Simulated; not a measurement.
# How fast states decay through BaAg2SeO, part 3 of 3

Wanted: the relaxed cell of BaAg2SeO, its band edges and its decay constants. It is built by putting Se for part of the O in the BaAg2O2 structure of space group I4_1/amd, with the volume rescaled by atomic radii. The parent structure comes from the Materials Project.

PBEsol DFT, plane waves, PAW files (the session's first sound run).

So far, gap on the k-mesh (eV): step 3 (band edges, PBEsol) 1.37; step 5 (PBE) 1.44.

The structure was built from a prototype and need not be the compound's stable phase.

**6. Complex bands at another level**

This step: PBE DFT, plane waves, PAW files; complex bands by layer matching along the plane's normal.

The complex bands at that level, over its own gap, at (0, 0) and (0.5, 0).

File input.yaml:

```yaml
crystal:
  lattice:
    - [6.333356842, 0.0, 0.0]
    - [0.0, 5.45612523, 0.0]
    - [3.166678421, 2.728062615, 6.249935616]
  atoms:
    - { symbol: Ba, position: [0.4706542021, 0.4706542021, 0.0586915958] }
    - { symbol: Ba, position: [0.2793457979, 0.7793457979, 0.4413084042] }
    - { symbol: Ag, position: [0.875, 0.125, 0.25] }
    - { symbol: Ag, position: [0.375, 0.125, 0.75] }
    - { symbol: Ag, position: [0.875, 0.125, 0.75] }
    - { symbol: Ag, position: [0.875, 0.625, 0.25] }
    - { symbol: O, position: [0.4991024979, 0.9991024979, 0.0017950042] }
    - { symbol: Se, position: [0.7144526606, 0.7144526606, 0.5710946788] }
    - { symbol: O, position: [0.2508975021, 0.2508975021, 0.4982049958] }
    - { symbol: Se, position: [0.0355473394, 0.5355473394, 0.9289053212] }
kpoints:
  mp_grid: { grid: [6, 6, 6] }
scf:
  occupations: { method: fixed }
hamiltonian:
  xc: pbe
output:
  eigenvalues: true
  transmission:
    leads: [[0, 0]]
    kpoints: [[0.0, 0.0], [0.5, 0.0]]
    e_range: [-1.0, 2.44]
    de: 0.06
```

On the command line:

```sh
$ dft run input.yaml --threads 2 --pin off --max-ram 4096MiB --backend cpu --events-out ev --progress --plain --runs-dir out
```

Numbers of over 12 decimals in the logs are rounded to 6 here.

Output:

```text
[...]
Crystal: 10 atoms, lattice volume = 215.970 Å³
Basis set: ecut = 420 eV, 4227 PW (Γ)
Bands: 84, of which v1, the nominal top of the filled ones, is band 70 counted from 1 (69 counted from 0)
Symmetry: 8 space group operations
[...]
k-points: 46 of 216
[...]
SCF iter   1: F=—  HF=-54338.379154 eV  |F-HF|=—  |Δ(HF+E_count)|=         —  Δρ=2.34e-3  dr2=1.84e-2  ethr=1.77e-3  ⟨swp⟩=4.2  Hψ=12505  notcnv=0  defer=474
[...]
SCF iter   8: F=-54338.376596 eV  HF=-54338.376596 eV  |F-HF|=3.54e-8  |Δ(HF+E_count)|=   8.10e-8  Δρ=2.48e-6  dr2=1.98e-8  ethr=7.14e-11  ⟨swp⟩=12.7  Hψ=18349  notcnv=0
SCF 1 converged in 8 iterations: F = -54338.376596 eV  dr2 = 1.98e-8
[...]
transmission: 8 of 16 steps passed
transmission: 16 of 16 steps passed
SCF converged after 8 iterations
Free energy (F): -54338.376596 eV
[...]
Internal energy: -54338.376596 eV  (E = F + TS)
E sigma→0 (E₀):  -54338.376596 eV
Fermi energy:    10.486964 eV
[...]
--- Band table (eV; the first three rows and the last of 46) ---
  k-point 0: bands = [... 66 lower, 9.4788, 10.0969, 10.4462, 10.4870, 11.9232, 12.1594, 12.4644, 13.0560, ... 10 higher]
  k-point 1: bands = [... 66 lower, 9.5664, 10.0599, 10.3555, 10.4313, 12.1959, 12.3969, 12.5878, 12.8887, ... 10 higher]
  k-point 2: bands = [... 66 lower, 9.9627, 9.9848, 10.0842, 10.3221, 12.0550, 12.5308, 12.9204, 13.0944, ... 10 higher]
  k-point 45: bands = [... 66 lower, 9.2028, 9.2028, 10.3111, 10.3111, 12.8104, 12.8104, 13.7160, 13.7160, ... 10 higher]
--- Transmission ---
  basis      : 299 plane waves across, 8 finite elements along
  points     : 2, as listed
[...]
channels       : 0.000000e0 a spin
[...]
slowest decay  : 0.1702 /Å at (0.0000, 0.0000)
```

Wall time 1.9 min (2 threads of Arm Neoverse V2, shared host); peak memory 1.3 GiB.

Numbers from this step:

- level to which the leads are filled: 0.7181 eV from the Fermi level
- decay constant at the filling level, zone centre: 0.1702 Å⁻¹
- decay constant at the filling level, slowest listed point: 0.1702 Å⁻¹

K parallel (0, 0); values up to 1.5 1/Å, a degenerate pair printed once or twice; energies at which all values exceed this have no row. Table of Im kz of the slowest decaying states by energy, zero at the highest filled level on the SCF mesh:

| energy (eV) | decay 1 (Å⁻¹) | decay 2 (Å⁻¹) | decay 3 (Å⁻¹) | decay 4 (Å⁻¹) |
| --- | --- | --- | --- | --- |
| -1.000 | 0.0418 | 0.129 | 0.171 | 0.283 |
| -0.820 | 0.0853 | 0.137 | 0.164 | 0.172 |
| -0.580 | 0.0300 | 0.202 | 0.228 | 0.246 |
| -0.400 | 0.214 | 0.248 | 0.281 | 0.604 |
| -0.220 | 0.126 | 0.221 | 0.254 | 0.344 |
| 0.020 | 0.0947 | 0.141 | 0.177 | 0.216 |
| 0.200 | 0.206 | 0.207 | 0.241 | 0.257 |
| 0.380 | 0.196 | 0.226 | 0.243 | 0.254 |
| 0.620 | 0.180 | 0.239 | 0.239 | 0.245 |
| 0.800 | 0.165 | 0.232 | 0.234 | 0.241 |
| 0.980 | 0.144 | 0.220 | 0.221 | 0.236 |
| 1.220 | 0.104 | 0.189 | 0.198 | 0.220 |
| 1.400 | 0.0441 | 0.0978 | 0.170 | 0.181 |
| 1.580 | 0.114 | 0.162 | 0.201 | 0.289 |
| 1.820 | 0.0509 | 0.108 | 0.185 | 0.202 |
| 2.000 | 0.157 | 0.196 | 0.292 | 0.502 |
| 2.180 | 0.181 | 0.184 | 0.232 | 0.505 |
| 2.420 | 0.128 | 0.159 | 0.199 | 0.506 |

K parallel (0, 0). Table of Re kz of states that move upwards by energy, zero at the highest filled level on the SCF mesh:

| energy (eV) | channel 1 (Å⁻¹) | channel 2 (Å⁻¹) | channel 3 (Å⁻¹) |
| --- | --- | --- | --- |
| -1.00 | 0.135 | 0.413 | 0.420 |
| -0.88 | 0.184 | - | - |
| -0.76 | 0.230 | - | - |
| -0.64 | -0.452 | 0.277 | - |
| -0.52 | -0.400 | -0.328 | 0.327 |
| -0.40 | -0.334 | -0.0826 | 0.386 |
| -0.28 | -0.270 | 0.481 | - |
| -0.16 | -0.326 | -0.192 | - |
| -0.04 | -0.139 | - | - |
| 0.02 | - | - | - |
| 0.08 | - | - | - |
| 0.20 | - | - | - |
| 0.32 | - | - | - |
| 0.44 | - | - | - |
| 0.56 | - | - | - |
| 0.68 | - | - | - |
| 0.74 | - | - | - |
| 0.86 | - | - | - |
| 0.98 | - | - | - |
| 1.10 | - | - | - |
| 1.22 | - | - | - |
| 1.34 | - | - | - |
| 1.46 | -0.439 | 0.0367 | - |
| 1.58 | -0.326 | 0.0935 | - |
| 1.70 | -0.221 | 0.0718 | 0.152 |
| 1.82 | 0.144 | - | - |
| 1.94 | -0.390 | 0.175 | - |
| 2.06 | -0.327 | 0.137 | 0.201 |
| 2.18 | -0.273 | 0.216 | 0.227 |
| 2.30 | -0.218 | 0.253 | 0.277 |
| 2.42 | -0.157 | 0.281 | 0.329 |

K parallel (0.5, 0); values up to 1.5 1/Å, a degenerate pair printed once or twice; energies at which all values exceed this have no row. Im kz of the slowest decaying states against energy, zero at the highest filled level on the SCF mesh:

| energy (eV) | decay 1 (Å⁻¹) | decay 2 (Å⁻¹) | decay 3 (Å⁻¹) | decay 4 (Å⁻¹) |
| --- | --- | --- | --- | --- |
| -1.00 | 0.0793 | 0.161 | 0.402 | 0.721 |
| -0.88 | 0.115 | 0.389 | 0.727 | 0.736 |
| -0.70 | 0.156 | 0.358 | 0.694 | 0.742 |
| -0.58 | 0.121 | 0.191 | 0.244 | 0.304 |
| -0.46 | 0.213 | 0.223 | 0.303 | 0.560 |
| -0.34 | 0.229 | 0.321 | 0.373 | 0.563 |
| -0.16 | 0.245 | 0.339 | 0.365 | 0.672 |
| -0.04 | 0.252 | 0.348 | 0.379 | 0.701 |
| 0.02 | 0.255 | 0.351 | 0.386 | 0.712 |
| 0.08 | 0.257 | 0.354 | 0.393 | 0.721 |
| 0.26 | 0.261 | 0.361 | 0.413 | 0.727 |
| 0.38 | 0.262 | 0.363 | 0.426 | 0.724 |
| 0.50 | 0.262 | 0.365 | 0.438 | 0.720 |
| 0.62 | 0.261 | 0.365 | 0.450 | 0.716 |
| 0.80 | 0.257 | 0.363 | 0.469 | 0.710 |
| 0.92 | 0.253 | 0.360 | 0.483 | 0.706 |
| 1.04 | 0.249 | 0.356 | 0.501 | 0.701 |
| 1.16 | 0.243 | 0.351 | 0.526 | 0.696 |
| 1.34 | 0.233 | 0.341 | 0.591 | 0.688 |
| 1.46 | 0.224 | 0.333 | 0.606 | 0.651 |
| 1.58 | 0.214 | 0.323 | 0.530 | 0.677 |
| 1.76 | 0.196 | 0.281 | 0.327 | 0.461 |
| 1.88 | 0.181 | 0.246 | 0.330 | 0.426 |
| 2.00 | 0.163 | 0.209 | 0.327 | 0.394 |
| 2.12 | 0.144 | 0.158 | 0.320 | 0.363 |
| 2.30 | 0.0471 | 0.302 | 0.316 | 0.638 |
| 2.42 | 0.283 | 0.284 | 0.631 | 0.676 |

At the listed wavevectors the last open channel is at -0.04 eV and the next at +1.46 eV on the grid. At +0.74 eV, the grid energy nearest the filling level (the middle of the gap on the SCF mesh), the slowest state at the listed wavevectors decays with κ = 0.170 Å⁻¹, its amplitude falling by e over 5.9 Å; the first such run, plane (001), gave 0.169 Å⁻¹.

**7. A repeat with changed settings**

This step: PBEsol DFT, plane waves, PAW files; complex bands by layer matching along the plane's normal; changed: output.transmission.e_range = [-0.1, 0.1], output.transmission.de = 0.035.

This run repeats an earlier one, its twin (the complex run, plane (001)), with two settings changed (output.transmission.e_range, output.transmission.de; files written aside). It is meant to test what the energy window and step decide. Where the input is shown as a difference, that is against the step before, not the twin.

input.yaml, as its differences from that of step 6:

```diff
@@ -21,3 +21,3 @@
 hamiltonian:
-  xc: pbe
+  xc: pbesol
 output:
@@ -27,3 +27,3 @@
     kpoints: [[0.0, 0.0], [0.5, 0.0]]
-    e_range: [-1.0, 2.44]
-    de: 0.06
+    e_range: [-0.1, 0.1]
+    de: 0.035
```

Output:

```text
[...]
Crystal: 10 atoms, lattice volume = 215.970 Å³
Basis set: ecut = 420 eV, 4227 PW (Γ)
Bands: 84, of which v1, the nominal top of the filled ones, is band 70 counted from 1 (69 counted from 0)
Symmetry: 8 space group operations
[...]
k-points: 46 of 216
[...]
SCF iter   1: F=—  HF=-53788.281508 eV  |F-HF|=—  |Δ(HF+E_count)|=         —  Δρ=9.39e-3  dr2=1.86e-1  ethr=1.77e-3  ⟨swp⟩=4.2  Hψ=12608  notcnv=0  defer=473
[...]
SCF iter   8: F=-53788.238005 eV  HF=-53788.238005 eV  |F-HF|=3.16e-8  |Δ(HF+E_count)|=   8.56e-8  Δρ=6.25e-6  dr2=8.34e-8  ethr=7.14e-11  ⟨swp⟩=12.7  Hψ=20438  notcnv=0
SCF 1 converged in 8 iterations: F = -53788.238005 eV  dr2 = 8.34e-8
[...]
transmission: 8 of 16 steps passed
transmission: 16 of 16 steps passed
SCF converged after 8 iterations
Free energy (F): -53788.238005 eV
[...]
Internal energy: -53788.238005 eV  (E = F + TS)
E sigma→0 (E₀):  -53788.238005 eV
Fermi energy:    10.324063 eV
[...]
--- Band table (eV; the first three rows and the last of 46) ---
  k-point 0: bands = [... 66 lower, 9.2923, 9.9323, 10.3003, 10.3241, 11.6944, 11.9111, 12.2182, 12.8267, ... 10 higher]
  k-point 1: bands = [... 66 lower, 9.4178, 9.8951, 10.2087, 10.2661, 11.9639, 12.1653, 12.3436, 12.6616, ... 10 higher]
  k-point 2: bands = [... 66 lower, 9.7982, 9.8413, 9.9320, 10.1538, 11.8284, 12.3040, 12.6820, 12.8745, ... 10 higher]
  k-point 45: bands = [... 66 lower, 9.0262, 9.0262, 10.1421, 10.1421, 12.5846, 12.5846, 13.4825, 13.4825, ... 10 higher]
--- Transmission ---
  basis      : 299 plane waves across, 8 finite elements along
  points     : 2, as listed
[...]
channels       : 0.000000e0 a spin
[...]
slowest decay  : 0.1715 /Å at (0.0000, 0.0000)
```

Elapsed: 42 s, on 2 threads; peak memory 1.1 GiB; 83 s of CPU time.

This step gave:

| Quantity | Value |
| --- | --- |
| free energy | -53788.2380 eV |
| Fermi energy | 10.32 eV |
| gap on the k-mesh | 1.370 eV |
| level to which the leads are filled | 0.6851 eV from the Fermi level |

K parallel (0, 0); values up to 1.5 1/Å, a degenerate pair printed once or twice; energies at which all values exceed this have no row. The Im kz of the slowest decaying states by energy, zero at the highest filled level on the SCF mesh:

| energy (eV) | decay 1 (Å⁻¹) | decay 2 (Å⁻¹) | decay 3 (Å⁻¹) | decay 4 (Å⁻¹) |
| --- | --- | --- | --- | --- |
| -0.1000 | 0.134 | 0.219 | 0.254 | 0.489 |
| -0.0650 | 0.145 | 0.219 | 0.254 | 0.496 |
| -0.0300 | 0.154 | 0.220 | 0.255 | 0.501 |
| 0.0050 | 0.0481 | 0.0960 | 0.163 | 0.220 |
| 0.0400 | 0.129 | 0.144 | 0.171 | 0.213 |
| 0.0750 | 0.172 | 0.178 | 0.181 | 0.210 |

K parallel (0, 0). Table of Re kz of states that move upwards by energy, zero at the highest filled level on the SCF mesh:

| energy (eV) | channel 1 (Å⁻¹) | channel 2 (Å⁻¹) |
| --- | --- | --- |
| -0.1000 | -0.230 | -0.153 |
| -0.0650 | -0.178 | -0.113 |
| -0.0300 | -0.117 | -0.0441 |
| 0.0050 | - | - |
| 0.0400 | - | - |
| 0.0750 | - | - |

K parallel (0.5, 0); values up to 1.5 1/Å, a degenerate pair printed once or twice; energies at which all values exceed this have no row. Table of Im kz of the slowest decaying states by energy, zero at the highest filled level on the SCF mesh:

| energy (eV) | decay 1 (Å⁻¹) | decay 2 (Å⁻¹) | decay 3 (Å⁻¹) | decay 4 (Å⁻¹) |
| --- | --- | --- | --- | --- |
| -0.1000 | 0.248 | 0.341 | 0.365 | 0.684 |
| -0.0650 | 0.249 | 0.343 | 0.369 | 0.692 |
| -0.0300 | 0.251 | 0.345 | 0.374 | 0.698 |
| 0.0050 | 0.253 | 0.347 | 0.378 | 0.704 |
| 0.0400 | 0.254 | 0.349 | 0.382 | 0.710 |
| 0.0750 | 0.255 | 0.351 | 0.386 | 0.715 |

**8. Outcome**

- band gap: 1.37 eV
- least decay constant at mid-gap, normal to (001): 0.169 Å⁻¹
- least decay constant, PBE: 0.170 Å⁻¹

With PBEsol, the slowest decay at the wavevectors tried is κ = 0.169 Å⁻¹, normal to (001). Through such a film the transmission near mid-gap falls as exp(−2κd), a factor of ten every 6.8 Å. A free electron under a barrier of half the gap would need a mass of 0.16 mₑ to decay at this rate. With PBE the gap goes from 1.37 to 1.44 eV and the decay constant, over the first 2 listed wavevectors, from 0.169 to 0.170 Å⁻¹. The compound is made up by substitution; its stability against other phases and against distortions of the cell's symmetry was not tested. A semilocal functional narrows gaps, so real decay constants are likely larger.

[Logs are printed without paths, hosts, clocks, repeated set-up lines and the standing remarks that a program may print on its own settings, such as how far it seeks lower states.]

[Hosts, paths, dates, database ids (printed as entryN), source tags and the programs' standing remarks are cut or masked in the printed files.]

[New means built here by substitution; the compound itself may be known and measured.]
